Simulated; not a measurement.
# Cl-SnSn-Cl chair monolayer in a perpendicular field, part 2 of 3

Aim: how the Cl-SnSn-Cl chair monolayer screens a field along its normal, and what the field does to its bands. A positive field points along +c.

Plane-wave DFT, PBE-D4, built-in PAW (the session's first sound run).

So far. Step 2 (Relaxing the slab): The lattice constant a goes from 4.587 to 4.842 Å.

## 3. Single point, field 0, start network

A sawtooth potential applies the field, turning back in the middle of the vacuum. With the dipole correction the typed value is the field outside the slab. The induced dipole is small, so the SCF threshold is tight.

The cell differs from the one that the last finished run ended in (c 42.447 → 23.427 Å).

Contents of input.yaml:

```yaml
crystal:
  lattice:
    - [4.8424693327, 0.0, 0.0]
    - [-2.4212346664, 4.1937014592, 0.0]
    - [0.0, 0.0, 23.4271393332]
  atoms:
    - { symbol: Cl, position: [0.6666666667, 0.3333333333, 0.3841698242] }
    - { symbol: Sn, position: [0.6666666667, 0.3333333333, 0.4853311426] }
    - { symbol: Sn, position: [0.3333333333, 0.6666666667, 0.5146688574] }
    - { symbol: Cl, position: [0.3333333333, 0.6666666667, 0.6158301758] }
kpoints:
  mp_grid: { grid: [12, 12, 1] }
  band_path:
    path: [[0, 0, 0], [0.5, 0, 0], [0.33333333, 0.33333333, 0], [0, 0, 0]]
    npoints: 16
hamiltonian:
  xc: pbe
  dispersion: d4
scf:
  occupations: { method: fermi_dirac, width: 0.02585 }
  convergence: { dr2_threshold: 1.0e-10 }
efield:
  axis: 3
  dipole_correction: true
  ramp_position: 0.97
  ramp_width: 0.06
  amplitude: 0
output:
  dos: { projected: true, e_range: [-6, 5] }
  bader: true
  write_potential: true
  write_density: true
  volumetric_format: npy
  elf: true
```

On the command line:

```sh
dft run input.yaml --threads 2 --pin off --max-ram 3072MiB --backend cpu --events-out ev --progress --plain --runs-dir out
```

Numbers of over 12 decimals in the logs are rounded to 6 here.

The log of the run:

```text
[...]
Crystal: 4 atoms, lattice volume = 475.755 Å³
Basis set: ecut = 420 eV, 9193 PW (Γ)
Bands: 26, of which v1, the nominal top of the filled ones, is band 21 counted from 1 (20 counted from 0)
Symmetry: 6 space group operations
k-points: 19 of 144 (time reversal used)
[...]
SCF iter   1: F=—  HF=-14210.387990 eV  |F-HF|=—  |Δ(HF+E_count)|=         —  Δρ=2.10e-3  dr2=9.94e-2  ethr=1.77e-3  p=0.000 e·Å  D=4.05e-14 V/Å  ΔV_dip=-0.00 eV  dr2_dipole=2.82e-9  V_vac-E_F(+/−)=6.77/6.77 eV  ⟨swp⟩=11.0  Hψ=3142  notcnv=0
efield: sawtooth ramp at fractional position 0.9700 (set: `efield.ramp_position`, or a place that a band, a saddle search or an elastic batch's reference lends), width 0.0600; the density the first Hamiltonian is built on has a dipole p = 0.000 e·Å; the dipole correction subtracts the counter field D = 4.05e-14 V/Å, which shifts the + side's vacuum level by -0.00 eV against the − side's; the planar-averaged density in the ramp window peaks in size at 2.7e-6 e/Å³
[...]
SCF iter   2: F=—  HF=-14210.404630 eV  |F-HF|=—  |Δ(HF+E_count)|=   1.66e-2  Δρ=3.26e-3  dr2=1.46e-1  ethr=2.37e-4  p=0.000 e·Å  D=2.13e-5 V/Å  ΔV_dip=-0.00 eV  dr2_dipole=4.16e-9  V_vac-E_F(+/−)=6.04/6.04 eV  ⟨swp⟩=3.4  Hψ=963  notcnv=0  defer=17
[...]
SCF iter   9: F=-14210.365659 eV  HF=-14210.365659 eV  |F-HF|=7.28e-12  |Δ(HF+E_count)|=   5.39e-9  Δρ=7.23e-8  dr2=6.03e-11  ethr=1.00e-12  p=0.000 e·Å  D=5.57e-7 V/Å  ΔV_dip=-0.00 eV  dr2_dipole=1.34e-11  V_vac-E_F(+/−)=6.40/6.40 eV  ⟨swp⟩=10.0  Hψ=1560  notcnv=0
SCF 1 converged in 9 iterations: F = -14210.365659 eV  dr2 = 6.03e-11
[...]
NSCF: frozen V_eff on 49 k-points
efield: sawtooth ramp at fractional position 0.9700 (kept from the solve that this one continues, or follows in the run), width 0.0600; the density the first Hamiltonian is built on has a dipole p = 0.000 e·Å; the dipole correction subtracts the counter field D = 5.57e-7 V/Å, which shifts the + side's vacuum level by -0.00 eV against the − side's; the planar-averaged density in the ramp window peaks in size at 3.0e-7 e/Å³
[...]
SCF converged after 9 iterations
Free energy (F): -14210.365659 eV
[...]
Internal energy: -14210.364901 eV  (E = F + TS)
E sigma→0 (E₀):  -14210.365280 eV
Entropy (-TS):   -0.000757 eV (-0.189 meV/atom)
Fermi energy:    -3.462454 eV
Dipole field:    D = -0.000003 V/Å  (p = -0.000007 e·Å, saw-weighted, corrected)
Work function:   Φ+ = 6.3959 eV   Φ− = 6.3959 eV
Levels:          The Fermi level and band energies are counted from a zero that moves with the ramp; work functions are not
[...]
--- Band table (eV; the first three rows and the last of 19) ---
  k-point 0: bands = [... 17 lower, -5.5968, -5.5968, -3.8835, -3.4709, -3.4709, -1.5801, -0.2015, -0.2015, ... 1 higher]
  k-point 1: bands = [... 17 lower, -5.6099, -5.5993, -4.4448, -3.5551, -2.8401, -1.5311, -0.2243, -0.0051, ... 1 higher]
  k-point 2: bands = [... 17 lower, -5.6448, -5.6074, -4.9510, -3.7483, -2.2368, -1.3918, -0.0653, 0.5140, ... 1 higher]
  k-point 18: bands = [... 17 lower, -5.8128, -5.5836, -5.5835, -4.8374, -0.0526, -0.0526, 0.9292, 0.9292, ... 1 higher]
--- Bader charges: 4 sites ---
  site symbol  charge [e]  shift [e]
     0     Cl     -0.5380     0.0013
     1     Sn      0.5380     0.0013
     2     Sn      0.5380     0.0013
     3     Cl     -0.5380     0.0013
  estimated error of the sums over rays = 1.4e-4 e
```

Wall time 39 s (2 threads of AMD EPYC 7B13 (Zen 3), shared host); peak memory 0.8 GiB; 77 s of CPU time.

This step gave:

```
energy at zero smearing   : -14210.3653 eV
work function, upper face : 6.396 eV
dipole along the normal   : -6.92e-6 e·Å
```

Running mean over a fixed 2.8 Å (it still follows the layers) of the planar mean; the ramp of the sawtooth is left out. The electron's electrostatic potential energy less the Fermi level by z:

```
z (Å)  electron's electrostatic potential energy less the Fermi level (eV)
    3                                                                 6.40
    4                                                                 6.40
    5                                                                 6.40
    6                                                                 6.39
    7                                                                 6.12
    8                                                                 4.29
    9                                                                 3.04
   10                                                                0.911
   11                                                               -0.481
   12                                                                -1.17
   13                                                                0.280
   14                                                                 2.13
   15                                                                 3.71
   16                                                                 5.46
   17                                                                 6.36
   18                                                                 6.39
   19                                                                 6.40
   20                                                                 6.40
```

The density of states has structure finer than the step of the table below, so its rows give means over 0.2 eV, whole bins alone (the curve runs from -6 to 1.99 eV). Peaks (eV: height): -3.38: 7.70, -3.27: 12.8, -3.19: 15.6, -2.28: 20.4, -2.17: 32.8, -2.09: 22.7.

Density of states against energy, zero at the Fermi level; means over each step:

```
energy (eV)  density of states (states/eV a cell)
       -5.8                                 0.918
       -5.6                                 0.894
       -5.4                                 0.884
       -5.2                                 0.997
       -5.0                                 0.730
       -4.8                                     0
       -4.6                                     0
       -4.4                                     0
       -4.2                                     0
       -4.0                                     0
       -3.8                                     0
       -3.6                                 0.319
       -3.4                                  5.55
       -3.2                                  10.0
       -3.0                                  4.83
       -2.8                                  4.07
       -2.6                                  3.57
       -2.4                                  3.66
       -2.2                                  17.0
       -2.0                                  6.60
       -1.8                                  1.62
       -1.6                                 0.750
       -1.4                                 0.889
       -1.2                                  1.99
       -1.0                                  2.11
       -0.8                                  2.67
       -0.6                                  1.43
       -0.4                                 0.950
       -0.2                                 0.703
        0.0                                 0.217
        0.2                                0.0436
        0.4                                0.0856
        0.6                                 0.136
        0.8                                 0.195
        1.0                                 0.240
        1.2                                 0.467
        1.4                                  1.86
        1.6                                  1.81
        1.8                                  1.01
```

Projected DOS per atom over height of the atomic layer and energy from the Fermi level. Layers: Cl Sn Sn Cl from below.

Values in states/eV, 22 rows by 4 columns, each cell a mean:
```
0.1 0.5 0.5 0.1
0.1 0.8 0.8 0.1
0.0 0.1 0.1 0.0
0.0 0.1 0.1 0.0
0.0 0.0 0.0 0.0
0.0 0.1 0.1 0.0
0.1 0.3 0.3 0.1
0.4 0.7 0.7 0.4
0.5 0.5 0.5 0.5
0.3 0.2 0.2 0.3
0.9 0.2 0.2 0.9
6.3 0.3 0.3 6.3
1.2 0.5 0.5 1.2
1.3 0.8 0.8 1.3
2.5 1.4 1.4 2.5
0.3 0.2 0.2 0.3
0.0 0.0 0.0 0.0
0.0 0.0 0.0 0.0
0.0 0.0 0.0 0.0
0.2 0.2 0.2 0.2
0.2 0.2 0.2 0.2
0.2 0.3 0.3 0.2
```
Columns: height of the atomic layer (Å) from 9 to 14.4 (not evenly spaced); rows upwards: energy from the Fermi level (eV) from -5.96 to 1.96.

The electronic bands at the labelled points (eV, zero at the Fermi level):

```csv
point,band 18,band 19,band 20,band 21,band 22,band 23,band 24,band 25
Γ,-2.13,-2.13,-0.42,-0.01,-0.01,1.88,3.26,3.26
halfway,-2.22,-2.16,-1.79,-0.49,1.41,2.29,4.01,4.68
M,-2.28,-2.19,-2.11,-0.79,1.25,3.01,3.82,6.16
halfway,-2.32,-2.17,-2.09,-1.17,2.37,3.18,3.76,5.54
K,-2.35,-2.12,-2.12,-1.37,3.41,3.41,4.39,4.39
halfway,-2.21,-2.20,-1.86,-0.79,2.15,2.42,3.43,4.95
Γ,-2.13,-2.13,-0.42,-0.01,-0.01,1.88,3.26,3.26
```

Valence density in the ca plane at fractional y = 0.333, with atoms of Cl and Sn within 0.2 Å of it. It is the smooth field of the valence electrons, not physical close to the nuclei.

Ten steps, logarithmic in the rise over the least value, from '0' (0 e/Å³) to '9' (12 e/Å³), each cell a mean:
```
00000000000000000111110112221000000000000000
00000000000000001233321234321100000000000000
00000000000000012455532367642100000000000000
00000000000000013554543589963100000000000000
00000000000000013544543589963100000000000000
00000000000000012455543467752100000000000000
00000000000000001344322234432100000000000000
00000000000000000122111112221000000000000000
00000000000000000000000011111000000000000000
00000000000000000000000001111100011000000000
00000000000000000000000001111100111100000000
00000000000000000000000001111100011000000000
00000000000000000000000011111000000000000000
```
Columns run along c (16.0 Å, from fractional 0.09 to 0.78 of the cell), rows up along a (4.8 Å). Atoms in or near the plane, at fractional coordinates: Cl at (0.38, 0.67), Sn at (0.49, 0.67).

ELF in the ca plane at fractional y = 0.333, with atoms of Cl and Sn within 0.2 Å of it. It is the smooth field of the valence electrons, not physical close to the nuclei.

Values, 7 rows by 16 columns, each cell a mean:
```
0.00 0.00 0.00 0.00 0.01 0.26 0.74 0.60 0.24 0.44 0.38 0.05 0.18 0.09 0.01 0.00
0.00 0.00 0.00 0.00 0.02 0.42 0.82 0.76 0.28 0.15 0.36 0.05 0.01 0.00 0.00 0.00
0.00 0.00 0.00 0.00 0.02 0.45 0.74 0.69 0.27 0.06 0.36 0.06 0.00 0.00 0.00 0.00
0.00 0.00 0.00 0.00 0.02 0.33 0.83 0.73 0.27 0.33 0.37 0.04 0.08 0.04 0.00 0.00
0.00 0.00 0.00 0.00 0.00 0.12 0.44 0.30 0.18 0.53 0.35 0.13 0.44 0.22 0.02 0.00
0.00 0.00 0.00 0.00 0.00 0.00 0.02 0.01 0.11 0.42 0.29 0.25 0.65 0.36 0.03 0.00
0.00 0.00 0.00 0.00 0.00 0.04 0.20 0.12 0.14 0.50 0.32 0.19 0.57 0.30 0.03 0.00
```
Columns run along c (16.0 Å, from fractional 0.09 to 0.78 of the cell), rows up along a (4.8 Å). Atoms in or near the plane, at fractional coordinates: Cl at (0.38, 0.67), Sn at (0.49, 0.67).

Electrostatic potential energy in the ca plane at fractional y = 0.333, with atoms of Cl and Sn within 0.2 Å of it. With pseudopotentials it is smooth inside the atoms' cores, unlike the true potential.

Ten even steps from '0' (-23 eV) to '9' (3 eV), each cell a mean:
```
99999999999999999999998776678889999999999999
99999999999999999865787531247889999999999999
99999999999999997300156225404789999999999999
99999999999999996000024179922789999999999999
99999999999999995000024179932689999999999999
99999999999999997200155126514789999999999999
99999999999999999754687521146889999999999999
99999999999999999999998766677889999999999999
99999999999999999999998887777889999999999999
99999999999999999999999888777889999999999999
99999999999999999999999888777789999999999999
99999999999999999999999888777889999999999999
99999999999999999999999888777889999999999999
```
Columns run along c (16.0 Å, from fractional 0.09 to 0.78 of the cell; values clipped at the 3rd and 97th percentile), rows up along a (4.8 Å). Atoms in or near the plane, at fractional coordinates: Cl at (0.38, 0.67), Sn at (0.49, 0.67).

The work function of the upper face is 6.40 eV.

## 4. Atoms held, field 0.1 V/Å

Changes to input.yaml since step 3:

```diff
@@ -24,8 +24,6 @@
   dipole_correction: true
-  ramp_position: 0.97
-  ramp_width: 0.06
-  amplitude: 0
+  ramp_position: 0.9454
+  ramp_width: 0.1093
+  amplitude: 0.1
 output:
-  dos: { projected: true, e_range: [-6, 5] }
-  bader: true
   write_potential: true
@@ -33,2 +31 @@
   volumetric_format: npy
-  elf: true
```

The log of the run:

```text
[...]
Crystal: 4 atoms, lattice volume = 475.755 Å³
Basis set: ecut = 420 eV, 9193 PW (Γ)
Bands: 26, of which v1, the nominal top of the filled ones, is band 21 counted from 1 (20 counted from 0)
Symmetry: 6 space group operations
k-points: 19 of 144 (time reversal used)
[...]
k-point 0: bands = [... 17 lower, -5.5901, -5.5901, -3.8838, -3.4711, -3.4711, -1.5808, -0.2018, -0.2018, ... 1 higher]
  k-point 1: bands = [... 17 lower, -5.6058, -5.5932, -4.4448, -3.5552, -2.8403, -1.5318, -0.2245, -0.0054, ... 1 higher]
  k-point 2: bands = [... 17 lower, -5.6442, -5.6026, -4.9500, -3.7484, -2.2371, -1.3925, -0.0656, 0.5137, ... 1 higher]
  k-point 18: bands = [... 17 lower, -5.8135, -5.6185, -5.5481, -4.8364, -0.0645, -0.0417, 0.9245, 0.9331, ... 1 higher]
[key lines of the parts left out:]
SCF converged after 11 iterations
Free energy (F): -14210.368812 eV
Fermi energy:    -3.462601 eV
Dipole field:    D = 0.023990 V/Å  (p = 0.063073 e·Å, saw-weighted, corrected)
```

The job ended after 23 s (2 threads; peak memory 0.71 GiB).

The dipole is 0.0631 e·Å.

## 5. Atoms held, field -0.1 V/Å

Changes to input.yaml since step 4:

```diff
@@ -26,3 +26,3 @@
   ramp_width: 0.1093
-  amplitude: 0.1
+  amplitude: -0.1
 output:
```

The log of the run:

```text
[...]
Crystal: 4 atoms, lattice volume = 475.755 Å³
Basis set: ecut = 420 eV, 9193 PW (Γ)
Bands: 26, of which v1, the nominal top of the filled ones, is band 21 counted from 1 (20 counted from 0)
Symmetry: 6 space group operations
k-points: 19 of 144 (time reversal used)
[...]
k-point 0: bands = [... 17 lower, -5.5899, -5.5899, -3.8836, -3.4709, -3.4709, -1.5806, -0.2016, -0.2016, ... 1 higher]
  k-point 1: bands = [... 17 lower, -5.6056, -5.5930, -4.4446, -3.5550, -2.8402, -1.5317, -0.2244, -0.0052, ... 1 higher]
  k-point 2: bands = [... 17 lower, -5.6441, -5.6025, -4.9499, -3.7482, -2.2369, -1.3923, -0.0654, 0.5139, ... 1 higher]
  k-point 18: bands = [... 17 lower, -5.8133, -5.6183, -5.5480, -4.8362, -0.0644, -0.0415, 0.9247, 0.9333, ... 1 higher]
[key lines of the parts left out:]
SCF converged after 11 iterations
Free energy (F): -14210.368812 eV
Fermi energy:    -3.462423 eV
Dipole field:    D = -0.023990 V/Å  (p = -0.063073 e·Å, saw-weighted, corrected)
```

Wall time 22 s (2 threads); peak memory 0.73 GiB.

The dipole is -0.0631 e·Å.

## 6. Atoms held, field 0.5 V/Å

Changes to input.yaml since step 5:

```diff
@@ -24,5 +24,5 @@
   dipole_correction: true
-  ramp_position: 0.9454
-  ramp_width: 0.1093
-  amplitude: -0.1
+  ramp_position: 0.8756
+  ramp_width: 0.2487
+  amplitude: 0.5
 output:
```

The log of the run:

```text
[...]
Crystal: 4 atoms, lattice volume = 475.755 Å³
Basis set: ecut = 420 eV, 9193 PW (Γ)
Bands: 26, of which v1, the nominal top of the filled ones, is band 21 counted from 1 (20 counted from 0)
Symmetry: 6 space group operations
k-points: 19 of 144 (time reversal used)
[...]
k-point 0: bands = [... 17 lower, -5.4832, -5.4832, -3.8871, -3.4721, -3.4721, -1.5967, -0.2059, -0.2059, ... 1 higher]
  k-point 1: bands = [... 17 lower, -5.5290, -5.4922, -4.4401, -3.5558, -2.8438, -1.5472, -0.2290, -0.0096, ... 1 higher]
  k-point 2: bands = [... 17 lower, -5.6308, -5.5163, -4.9239, -3.7475, -2.2412, -1.4068, -0.0708, 0.5093, ... 1 higher]
  k-point 18: bands = [... 17 lower, -5.8272, -5.7460, -5.4027, -4.8117, -0.1199, -0.0047, 0.9017, 0.9451, ... 1 higher]
[key lines of the parts left out:]
SCF converged after 12 iterations
Free energy (F): -14210.444523 eV
Fermi energy:    -3.463494 eV
Dipole field:    D = 0.120024 V/Å  (p = 0.315565 e·Å, saw-weighted, corrected)
```

Wall time 26 s (2 threads); peak memory 0.74 GiB.

The dipole is 0.316 e·Å.

## 7. Single point, field -0.3 V/Å

Changes to input.yaml since step 6:

```diff
@@ -24,6 +24,8 @@
   dipole_correction: true
-  ramp_position: 0.8756
-  ramp_width: 0.2487
-  amplitude: 0.5
+  ramp_position: 0.9423
+  ramp_width: 0.1154
+  amplitude: -0.3
 output:
+  dos: { projected: true, e_range: [-6, 5] }
+  bader: true
   write_potential: true
@@ -31 +33,2 @@
   volumetric_format: npy
+  elf: true
```

The log of the run:

```text
[...]
Crystal: 4 atoms, lattice volume = 475.755 Å³
Basis set: ecut = 420 eV, 9193 PW (Γ)
Bands: 26, of which v1, the nominal top of the filled ones, is band 21 counted from 1 (20 counted from 0)
Symmetry: 6 space group operations
k-points: 19 of 144 (time reversal used)
[...]
k-point 2: bands = [... 17 lower, -5.6395, -5.5687, -4.9412, -3.7482, -2.2386, -1.3972, -0.0674, 0.5122, ... 1 higher]
  k-point 18: bands = [... 17 lower, -5.8183, -5.6853, -5.4758, -4.8281, -0.0906, -0.0218, 0.9140, 0.9399, ... 1 higher]
--- Bader charges: 4 sites ---
  site symbol  charge [e]  shift [e]
     0     Cl     -0.5163     0.0013
     1     Sn      0.5412     0.0013
     2     Sn      0.5342     0.0013
     3     Cl     -0.5592     0.0013
  estimated error of the sums over rays = 1.5e-4 e
[key lines of the parts left out:]
SCF converged after 12 iterations
Free energy (F): -14210.394044 eV
Fermi energy:    -3.462977 eV
Dipole field:    D = -0.071983 V/Å  (p = -0.189257 e·Å, saw-weighted, corrected)
```

Elapsed: 44 s, on 2 threads; peak memory 0.76 GiB.

The dipole is -0.189 e·Å.

(Part 2 of 3 ends here.)

[Logs are printed without paths, hosts, clocks, repeated set-up lines and the standing remarks that a program may print on its own settings, such as how far it seeks lower states.]

[Hosts, paths, dates, database ids (printed as entryN), source tags and the programs' standing remarks are cut or masked in the printed files.]

[Maps of the electrostatic potential energy from the program leave out the sawtooth potential of an applied field or a dipole correction, so their vacuum need not be flat; planar profiles and work functions include it.]

[The density of states shown here was stored with 400 of the rows of the run's finer table, so its peaks can read low, often by over a quarter, or be missed, and its means over a window can be off by a tenth or more.]
